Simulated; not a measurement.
## The 1T-VBrI monolayer under a gate

Aim: charge, voltage and capacitance of the 1T-VBrI monolayer in a field-effect set-up.

Main program and level: unnamed code; plane-wave DFT, PBE-D3(BJ), built-in PAW.

This is a report of a sequence of runs, with most program output left out.

**1. The structure**

The cell holds 3 atoms: 1 I, 1 V and 1 Br. Its edges and angles: a = 3.908 Å, b = 3.908 Å, c = 37.398 Å, α = 90.0°, β = 90.0°, γ = 120.0°. Vacuum lies along c.

**2. Relaxing the slab**

The starting cell is a guess, so the in-plane lattice and the atoms are relaxed first, with the slab cut off from its images along the normal.

Contents of input.yaml:

```yaml
crystal:
  lattice:
    - [3.9076655, 0.0, 0.0]
    - [-1.95383275, 3.3841375925, 0.0]
    - [0.0, 0.0, 37.3978810867]
  atoms:
    - { symbol: I, position: [0.6666666667, 0.3333333333, 0.4572451568] }
    - { symbol: V, position: [0.0, 0.0, 0.5043983402], spin: 1.0 }
    - { symbol: Br, position: [0.3333333333, 0.6666666667, 0.5427548432] }
  periodic: [true, true, false]
magnetization:
  spin_polarized: true
kpoints:
  mp_grid: { grid: [12, 12, 1] }
hamiltonian:
  xc: pbe
  dispersion: d3bj
scf:
  occupations: { method: fermi_dirac, width: 0.05 }
  convergence: { dr2_threshold: 1.0e-09 }
relax:
  f_tol: 0.004
  max_steps: 90
  cell: {}
output:
  write_potential: true
  write_density: true
  volumetric_format: npy
```

Command:

```console
$ dft run input.yaml --threads 4 --pin off --max-ram 12288MiB --backend cpu --events-out ev --progress --plain --runs-dir out
```

The job ended after 71 s (4 threads of Arm Neoverse V2, shared host; peak memory 0.91 GiB).

Relaxation path:

```csv
step,energy less that of the first step (eV),largest force component (eV/Å),volume (Å³)
1,0.0000,0.5351,494.55
2,-0.0161,0.3862,498.94
3,-0.0359,0.0802,496.85
4,-0.0363,0.0346,496.90
5,-0.0364,0.0019,497.07
6,-0.0364,0.0005,497.20
7*,-0.0364,0.0005,497.20
```

Relaxation steps marked * repeat the geometry before them on a plane-wave basis chosen anew for their cell, so energy and pressure can jump there.

Forces are held to the 6 operations that the run works with; a distortion that breaks them can't arise in this run.

```csv
cell as run,before,after,change
a (Å),3.908,3.918,+0.3 %
b (Å),3.908,3.918,+0.3 %
```

The atoms that moved most (Å, along periodic axes as changes of fractional coordinates times the final cell, across vacuum about the mean position):

```csv
atom,dx,dy,dz,length
I1,0.000,0.000,0.093,0.093
Br3,0.000,0.000,-0.063,0.063
V2,0.000,0.000,-0.029,0.029
```

The relaxed structure:

```cif
data_structure
_symmetry_space_group_name_H-M 'P 1'
_symmetry_Int_Tables_number 1
_cell_length_a 3.9181
_cell_length_b 3.9181
_cell_length_c 37.3979
_cell_angle_alpha 90.000
_cell_angle_beta 90.000
_cell_angle_gamma 120.000
_cell_volume 497.20
loop_
_atom_site_label
_atom_site_type_symbol
_atom_site_fract_x
_atom_site_fract_y
_atom_site_fract_z
_atom_site_occupancy
I1 I 0.66667 0.33333 0.45972 1
V2 V 0.00000 0.00000 0.50361 1
Br3 Br 0.33333 0.66667 0.54106 1
```

Numbers from this step:

| Quantity | Value |
| --- | --- |
| total moment | 3.000 μB |
| site moments | -0.03194, 2.551, -0.01455 μB |

Site moment by atom:

```csv
atom,site moment (μB)
I1,-0.03
V2,2.55
Br3,-0.01
```

The lattice constant a goes from 3.908 to 3.918 Å.

**3. Gated layer, added electrons 0**

The slab is cut off from its images along the normal. A charged sheet stands for each gate, the layer takes the opposite charge, and a barrier ahead of the sheet keeps electrons from leaking to it. The uncharged case sets the zero; a dense mesh is needed because few carriers fill a small part of the zone.

The cell differs from the one that the last finished run ended in (c 37.398 → 36.242 Å).

Contents of input.yaml:

```yaml
crystal:
  lattice:
    - [3.9181043324, 0.0, 0.0]
    - [-1.9590521662, 3.3931778865, 0.0]
    - [0.0, 0.0, 36.2420396591]
  atoms:
    - { symbol: I, position: [0.6666666667, 0.3333333333, 0.4580316162], spin: -0.03 }
    - { symbol: V, position: [0.0, 0.0, 0.5033227897], spin: 2.55 }
    - { symbol: Br, position: [0.3333333333, 0.6666666667, 0.5419683838], spin: -0.01 }
  periodic: [true, true, false]
  symmetry: { detect: true }
magnetization:
  spin_polarized: true
kpoints:
  mp_grid: { grid: [42, 42, 1] }
  band_path:
    path: [[0, 0, 0], [0.5, 0, 0], [0.33333333, 0.33333333, 0], [0, 0, 0]]
    npoints: 16
hamiltonian:
  xc: pbe
  dispersion: d3bj
scf:
  occupations: { method: fermi_dirac, width: 0.02585 }
  convergence: { dr2_threshold: 1.0e-10 }
output:
  forces: true
  eigenvalues: true
  dos: { projected: true, e_range: [-3, 3], de: 0.01 }
  write_potential: true
  write_density: true
  volumetric_format: npy
  elf: true
external_charges:
  - { charge: 0, barrier: 10, axis: 3, height: 23.142, sigma: 0.25 }
```

The job ended after 2.4 min (4 threads; peak memory 2.8 GiB).

Numbers from this step:

* site moments: -0.03194, 2.551, -0.01448 μB
* gap on the k-mesh: 1.226 eV
* gap along the path: 1.228 eV
* gap, the smaller of path and mesh: 1.226 eV
* potential beyond the upper barrier and gate, less the barrier, from the Fermi level: 4.009 eV

Running mean over a fixed 2.5 Å (it still follows the layers) of the planar mean; beyond a gate it holds the 10 eV model barrier. The electron's electrostatic potential energy less the Fermi level by z:

z (Å), electron's electrostatic potential energy less the Fermi level (eV) and a bar from the least value:
```
        4        3.7 ###############
        5        3.7 ###############
        6        3.7 ###############
        7        3.7 ###############
        8        3.7 ###############
        9        3.7 ###############
       10        3.7 ###############
       11        3.7 ###############
       12        3.7 ###############
       13        3.6 ###############
       14        3.5 ###############
       15        1.7 ############
       16       -1.3 ########
       17       -4.3 ####
       18       -5.6 ##
       19       -6.9 
       20       -3.7 #####
       21        1.0 ###########
       22        4.5 ################
       23        8.4 ######################
       24       12.4 ############################
       25       14.0 ##############################
       26       14.0 ##############################
       27       14.0 ##############################
       28       14.0 ##############################
       29       14.0 ##############################
       30       14.0 ##############################
       31       14.0 ##############################
       32       14.0 ##############################
```

The density of states has structure finer than the step of the table below, so its rows give means over 0.1 eV, whole bins alone (the curve runs from -3 to 2.59 eV). Peaks (eV: height): total -0.73: 11.0, -0.68: 14.3, 0.67: 8.82, 0.97: 6.01, 1.77: 7.64, 1.89: 8.94, 2.10: 7.07; up -1.20: 4.71, -0.73: 11.0, -0.68: 14.3, 0.67: 8.82, 0.97: 4.97, 1.14: 4.51; down 1.24: 2.50, 1.77: 7.64, 1.89: 8.94, 2.10: 7.07, 2.26: 5.84.

The density of states by energy, zero at the Fermi level of the run, which the smearing sets inside the gap; means over each step; values in states/eV a cell:

```csv
energy (eV),total,up,down
-2.9,0.851,0.349,0.502
-2.8,0.765,0.310,0.454
-2.7,0.690,0.275,0.415
-2.6,0.542,0.162,0.380
-2.5,0.126,0,0.126
-2.4,0,0,0
-2.3,0,0,0
-2.2,0,0,0
-2.1,0,0,0
-2.0,0,0,0
-1.9,0,0,0
-1.8,0,0,0
-1.7,0,0,0
-1.6,0,0,0
-1.5,0.156,0.156,0
-1.4,1.62,1.62,0
-1.3,2.04,2.04,0
-1.2,3.71,3.71,0
-1.1,2.49,2.49,0
-1.0,1.26,1.26,0
-0.9,1.56,1.56,0
-0.8,4.87,4.87,0
-0.7,8.25,8.25,0
-0.6,2.37,2.37,0
-0.5,0,0,0
-0.4,0,0,0
-0.3,0,0,0
-0.2,0,0,0
-0.1,0,0,0
0.0,0,0,0
0.1,0,0,0
0.2,0,0,0
0.3,0,0,0
0.4,0,0,0
0.5,0,0,0
0.6,1.96,1.96,0
0.7,4.69,4.43,0.263
0.8,3.03,2.13,0.901
0.9,3.71,2.74,0.974
1.0,4.80,3.71,1.09
1.1,4.46,3.17,1.29
1.2,3.19,1.41,1.79
1.3,1.69,0,1.69
1.4,1.50,0,1.50
1.5,1.31,0,1.31
1.6,2.04,0,2.04
1.7,3.72,0,3.72
1.8,5.79,0,5.79
1.9,5.56,0,5.56
2.0,3.88,0,3.88
2.1,5.23,0,5.23
2.2,3.86,0.0682,3.79
2.3,4.18,0.101,4.08
2.4,3.51,0.107,3.41
2.5,1.93,0.115,1.81
```

Projected DOS per atom over height of the atomic layer and energy from the Fermi level. Layers: I V Br from below.

Ten even steps from '_' (0.0 states/eV) to '@' (4.2 states/eV), each cell a mean:
```
__==__
__%%__
__@@__
__##__
__--__
__**__
..##__
__**__
______
______
______
______
__%%__
__##__
__++__
__--__
______
______
______
______
______
..____
```
Columns: height of the atomic layer (Å) from 16.6 to 19.6 (not evenly spaced); rows upwards: energy from the Fermi level (eV) from -2.98 to 2.57.

Projected DOS per atom, spin up over height of the atomic layer and energy from the Fermi level. Layers: I V Br from below.

Values in states/eV, 22 rows by 3 columns, each cell a mean:
```
0.0 0.0 0.0
0.0 0.0 0.0
0.0 0.0 0.0
0.0 0.0 0.0
0.0 0.0 0.0
0.2 1.3 0.2
0.5 2.2 0.3
0.3 2.3 0.3
0.0 0.0 0.0
0.0 0.0 0.0
0.0 0.0 0.0
0.0 0.0 0.0
0.1 3.4 0.1
0.2 3.3 0.1
0.1 2.4 0.1
0.0 1.6 0.1
0.0 0.0 0.0
0.0 0.0 0.0
0.0 0.0 0.0
0.0 0.0 0.0
0.1 0.0 0.0
0.2 0.0 0.1
```
Columns: height of the atomic layer (Å) from 16.6 to 19.6 (not evenly spaced); rows upwards: energy from the Fermi level (eV) from -2.98 to 2.57.

Projected DOS per atom, spin down over height of the atomic layer and energy from the Fermi level. Layers: I V Br from below.

Ten even steps from '0' (0.00 states/eV) to '9' (4.21 states/eV), each cell a mean:
```
040
080
090
070
030
030
020
000
000
000
000
000
000
000
000
000
000
000
000
000
000
000
```
Columns: height of the atomic layer (Å) from 16.6 to 19.6 (not evenly spaced); rows upwards: energy from the Fermi level (eV) from -2.98 to 2.57.

Deep bands are left out, so band numbers here count from the lowest band kept and differ from the log's. Electronic bands along the path, in eV, zero at the Fermi level of the run, which the smearing sets inside the gap; # counts the bands kept:

```csv
point,up #8,up #9,up #10,up #11,down #7,down #8,down #9,down #10
Γ,-1.22,-0.97,1.07,1.07,1.26,1.26,1.55,2.26
halfway,-0.82,-0.65,0.63,0.97,1.01,1.77,1.89,2.01
M,-0.73,-0.69,1.05,1.19,0.72,1.91,2.11,2.49
halfway,-0.76,-0.68,0.75,1.17,1.20,1.78,2.03,2.24
K,-0.78,-0.64,0.67,1.08,1.69,1.84,1.86,2.04
halfway,-0.88,-0.63,0.67,0.83,1.40,1.53,1.77,1.97
Γ,-1.22,-0.97,1.07,1.07,1.26,1.26,1.55,2.26
```

Spin density in the ca plane at fractional y = 0.000, with atoms of V within 0.2 Å of it.

Ten even steps from '0' (0.0 e/Å³) to '9' (2.8 e/Å³), each cell a mean:
```
00000000000000000013751000000000000000000000
00000000000000000000210000000000000000000000
00000000000000000000000000000000000000000000
00000000000000000000000000000000000000000000
00000000000000000000000000000000000000000000
00000000000000000000000000000000000000000000
00000000000000000000000000000000000000000000
00000000000000000000000000000000000000000000
00000000000000000001420000000000000000000000
00000000000000000015972000000000000000000000
```
Columns run along c (16.0 Å, from fractional 0.30 to 0.74 of the cell), rows up along a (3.9 Å). Atoms in or near the plane, at fractional coordinates: V at (0.50, 0.00).

ELF in the ca plane at fractional y = 0.000, with atoms of V within 0.2 Å of it. It is the smooth field of the valence electrons, not physical close to the nuclei.

Ten even steps from '0' (0.00) to '9' (0.76), each cell a mean:
```
00000000000000000001124899731100000000000000
00000000000000000123321476212210000000000000
00000000000000013567873121146653100000000000
00000000000000136899997312489986310000000000
00000000000000247999888412699997521000000000
00000000000000247999897412589987420000000000
00000000000000124788985211368864210000000000
00000000000000001345642243124421000000000000
00000000000000000011222698521100000000000000
00000000000000000000126999942100000000000000
```
Columns run along c (16.0 Å, from fractional 0.26 to 0.70 of the cell), rows up along a (3.9 Å). Atoms in or near the plane, at fractional coordinates: V at (0.50, 0.00).

Electrostatic potential energy in the ca plane at fractional y = 0.000, with atoms of V within 0.2 Å of it. With pseudopotentials it is smooth inside the atoms' cores, unlike the true potential.

Ten even steps from '0' (-28 eV) to '9' (10 eV), each cell a mean:
```
77777777777777766510000466777777779999999999
77777777777777666540002566777777779999999999
77777777777776666655445666777777779999999999
77777777777776655566666666677777779999999999
77777777777766544566666555677777779999999999
77777777777766544566666556677777779999999999
77777777777776655565556666677777779999999999
77777777777777666653124566777777779999999999
77777777777777766520001466777777779999999999
77777777777777766510000366777777779999999999
```
Columns run along c (16.0 Å, from fractional 0.30 to 0.74 of the cell; values clipped at the 3rd and 97th percentile), rows up along a (3.9 Å). Atoms in or near the plane, at fractional coordinates: V at (0.50, 0.00).

The gap, the smaller of path and mesh, is 1.226 eV.

**4. Gated layer, added electrons 0.5×10¹³ per cm²**

Edit input.yaml of step 3 so:

```diff
@@ -13,2 +13,3 @@
   spin_polarized: true
+total_charge: -0.006647
 kpoints:
@@ -27,3 +28,2 @@
   eigenvalues: true
-  dos: { projected: true, e_range: [-3, 3], de: 0.01 }
   write_potential: true
@@ -31,4 +31,4 @@
   volumetric_format: npy
-  elf: true
 external_charges:
   - { charge: 0, barrier: 10, axis: 3, height: 23.142, sigma: 0.25 }
+  - { charge: 0.006647, axis: 3, height: 24.642, sigma: 0.5 }
```

Run time: 2.4 min. Hardware: 4 threads; peak memory 2.8 GiB.

Numbers from this step:

```
energy at zero smearing                                                             : -13211.1855 eV
total moment                                                                        : 3.007 μB
site moments                                                                        : -0.03187, 2.555, -0.01399 μB
gap along the path                                                                  : 1.223 eV
gap, the smaller of path and mesh                                                   : 1.221 eV
potential beyond the upper barrier and gate, less the barrier, from the Fermi level : 3.100 eV
```

Deep bands are left out, so band numbers here count from the lowest band kept and differ from the log's. The electronic bands at the labelled points (eV, zero at the Fermi level of the run, which the smearing sets inside the gap; # counts the bands kept):

```csv
point,up #8,up #9,up #10,up #11,down #7,down #8,down #9,down #10
Γ,-1.75,-1.50,0.54,0.54,0.73,0.73,1.02,1.73
halfway,-1.35,-1.18,0.10,0.44,0.48,1.24,1.36,1.48
M,-1.25,-1.21,0.52,0.66,0.19,1.39,1.58,1.96
halfway,-1.28,-1.20,0.22,0.64,0.67,1.25,1.51,1.72
K,-1.31,-1.17,0.14,0.55,1.16,1.32,1.33,1.51
halfway,-1.41,-1.16,0.14,0.30,0.87,1.00,1.25,1.45
Γ,-1.75,-1.50,0.54,0.54,0.73,0.73,1.02,1.73
```

Against the uncharged case this takes +0.91 V.

**5. Gated layer, added electrons -0.5×10¹³ per cm²**

Edit input.yaml of step 4 so:

```diff
@@ -13,3 +13,3 @@
   spin_polarized: true
-total_charge: -0.006647
+total_charge: 0.006647
 kpoints:
@@ -33,2 +33,2 @@
   - { charge: 0, barrier: 10, axis: 3, height: 23.142, sigma: 0.25 }
-  - { charge: 0.006647, axis: 3, height: 24.642, sigma: 0.5 }
+  - { charge: -0.006647, axis: 3, height: 24.642, sigma: 0.5 }
```

Run time: 2.4 min. Hardware: 4 threads; peak memory 2.8 GiB.

Deep bands are left out, so band numbers here count from the lowest band kept and differ from the log's. The electronic bands at the labelled points (eV, zero at the Fermi level of the run, which the smearing sets inside the gap; # counts the bands kept):

```csv
point,up #7,up #8,up #9,up #10,down #5,down #6,down #7,down #8
Γ,-0.69,-0.69,-0.44,1.61,-1.98,-1.98,1.78,1.78
halfway,-0.79,-0.29,-0.12,1.16,-2.77,-2.53,1.54,2.30
M,-0.93,-0.20,-0.16,1.58,-3.29,-2.95,1.25,2.44
halfway,-0.64,-0.23,-0.15,1.28,-3.46,-3.23,1.73,2.30
K,-0.50,-0.25,-0.11,1.20,-3.55,-3.26,2.21,2.37
halfway,-0.61,-0.35,-0.10,1.20,-2.87,-2.80,1.93,2.06
Γ,-0.69,-0.69,-0.44,1.61,-1.98,-1.98,1.78,1.78
```

Against the uncharged case this takes -0.92 V.

**6. Gated layer, added electrons 2×10¹³ per cm²**

Edit input.yaml of step 5 so:

```diff
@@ -13,3 +13,3 @@
   spin_polarized: true
-total_charge: 0.006647
+total_charge: -0.02659
 kpoints:
@@ -33,2 +33,2 @@
   - { charge: 0, barrier: 10, axis: 3, height: 23.142, sigma: 0.25 }
-  - { charge: -0.006647, axis: 3, height: 24.642, sigma: 0.5 }
+  - { charge: 0.02659, axis: 3, height: 24.642, sigma: 0.5 }
```

Elapsed: 2.4 min, on 4 threads; peak memory 2.8 GiB; 9.2 min of CPU time.

Deep bands are left out, so band numbers here count from the lowest band kept and differ from the log's. The electronic bands at the labelled points (eV, zero at the Fermi level of the run, which the smearing sets inside the gap; # counts the bands kept):

```csv
point,up #8,up #9,up #10,up #11,down #7,down #8,down #9,down #10
Γ,-1.77,-1.53,0.51,0.51,0.71,0.71,1.00,1.71
halfway,-1.37,-1.20,0.06,0.40,0.45,1.22,1.34,1.45
M,-1.27,-1.24,0.49,0.63,0.16,1.38,1.56,1.95
halfway,-1.30,-1.22,0.19,0.61,0.64,1.24,1.49,1.70
K,-1.33,-1.19,0.11,0.52,1.13,1.30,1.32,1.49
halfway,-1.43,-1.18,0.10,0.26,0.85,0.98,1.23,1.43
Γ,-1.77,-1.53,0.51,0.51,0.71,0.71,1.00,1.71
```

Against the uncharged case this takes +2.08 V.

**7. Gated layer, added electrons -2×10¹³ per cm²**

Edit input.yaml of step 6 so:

```diff
@@ -13,3 +13,3 @@
   spin_polarized: true
-total_charge: -0.02659
+total_charge: 0.02659
 kpoints:
@@ -33,2 +33,2 @@
   - { charge: 0, barrier: 10, axis: 3, height: 23.142, sigma: 0.25 }
-  - { charge: 0.02659, axis: 3, height: 24.642, sigma: 0.5 }
+  - { charge: -0.02659, axis: 3, height: 24.642, sigma: 0.5 }
```

The job ended after 2.4 min (4 threads; peak memory 2.8 GiB; 9.4 min of CPU time).

Against the uncharged case this takes -2.11 V.

**8. Gated layer, added electrons 6×10¹³ per cm²**

Edit input.yaml of step 7 so:

```diff
@@ -13,3 +13,3 @@
   spin_polarized: true
-total_charge: 0.02659
+total_charge: -0.079769
 kpoints:
@@ -28,2 +28,3 @@
   eigenvalues: true
+  dos: { projected: true, e_range: [-3, 3], de: 0.01 }
   write_potential: true
@@ -31,4 +32,5 @@
   volumetric_format: npy
+  elf: true
 external_charges:
   - { charge: 0, barrier: 10, axis: 3, height: 23.142, sigma: 0.25 }
-  - { charge: -0.02659, axis: 3, height: 24.642, sigma: 0.5 }
+  - { charge: 0.079769, axis: 3, height: 24.642, sigma: 0.5 }
```

The job ended after 2.4 min (4 threads; peak memory 2.9 GiB).

Against the uncharged case this takes +5.07 V.

(Continued in part 2 of 2.)

[Logs are printed without paths, hosts, clocks, repeated set-up lines and the standing remarks that a program may print on its own settings, such as how far it seeks lower states.]

[Hosts, paths, dates, database ids (printed as entryN), source tags and the programs' standing remarks are cut or masked in the printed files.]

[Maps of the electrostatic potential energy from the program leave out the sawtooth potential of an applied field or a dipole correction, so their vacuum need not be flat; planar profiles and work functions include it.]

[The density of states shown here was stored with 400 of the rows of the run's finer table, so its peaks can read low, often by over a quarter, or be missed, and its means over a window can be off by a tenth or more.]
